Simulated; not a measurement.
Records of electronic-structure calculations.

```
! title: Simulated STM of Cu(110)-(3x1)-Pb surface alloy
! method: plane-wave DFT, PBE, built-in PAW; Tersoff-Hamann images (and 3 further levels or steps)
! program: unnamed code
! settings of one run: cutoff 420 eV, 16×8×1 k-mesh, Fermi-Dirac occupations, smearing width 0.05 eV, surface Cu(110)-(3x1)-Pb surface alloy, biases (-0.3, -1, -2, 0.3, 1, 2) V, heights (2.5, 4) Å, PAW set soft 2
! cost: 6 runs, 18 min in all on 4 threads of Intel Xeon Platinum 8488C (Sapphire Rapids), shared host (the runs of this entry)
! notes: The program’s warnings: xc potential rough in thin density. The in-plane cell was held at the value typed in, not relaxed. Spin-orbit coupling is left out, which matters for the bands of elements this heavy.
! work function: 4.10 eV
! filled states, sample bias -0.3 V, setpoint the mean density at 4 Å: corrugation 1.2 Å, highest over Pb
! filled states, sample bias -1 V, setpoint the mean density at 2.5 Å: corrugation 1.5 Å, highest over Pb
! filled states, sample bias -1 V, setpoint the mean density at 4 Å: corrugation 1.1 Å, highest over Pb
! filled states, sample bias -2 V, setpoint the mean density at 2.5 Å: corrugation 1.3 Å, highest over Pb
! filled states, sample bias -2 V, setpoint the mean density at 4 Å: corrugation 1.00 Å, highest over Pb
! empty states, sample bias +0.3 V, setpoint the mean density at 2.5 Å: corrugation 1.3 Å, highest over Pb
! empty states, sample bias +0.3 V, setpoint the mean density at 4 Å: corrugation 0.83 Å, highest over Pb
! empty states, sample bias +1 V, setpoint the mean density at 2.5 Å: corrugation 1.3 Å, highest over Pb
! empty states, sample bias +1 V, setpoint the mean density at 4 Å: corrugation 0.85 Å, highest over Pb
! empty states, sample bias +2 V, setpoint the mean density at 2.5 Å: corrugation 1.2 Å, highest over Pb
! empty states, sample bias +2 V, setpoint the mean density at 4 Å: corrugation 0.89 Å, highest over Pb
CELL_PARAMETERS angstrom
3.61000 0.00000 0.00000
0.00000 7.65797 0.00000
0.00000 0.00000 22.62931
ATOMIC_POSITIONS crystal
Cu 0.00000 0.00000 0.37562
Cu 0.00000 0.33333 0.37562
Cu 0.00000 0.66667 0.37562
Cu 0.50000 0.16667 0.43202
Cu 0.50000 0.50000 0.43202
Cu 0.50000 0.83333 0.43202
Cu 0.00000 0.99870 0.48812
Cu 0.00000 0.33464 0.48812
Cu 0.00000 0.66667 0.49047
Cu 0.50000 0.16667 0.54577
Cu 0.50000 0.50041 0.54703
Cu 0.50000 0.83292 0.54703
Cu 0.00000 0.00522 0.59833
Cu 0.00000 0.32812 0.59833
Pb 0.00000 0.66667 0.63452
```

[Logs are printed without paths, hosts, clocks, repeated set-up lines and the standing remarks that a program may print on its own settings, such as how far it seeks lower states.]

[Hosts, paths, dates, database ids (printed as entryN), source tags and the programs' standing remarks are cut or masked in the printed files.]
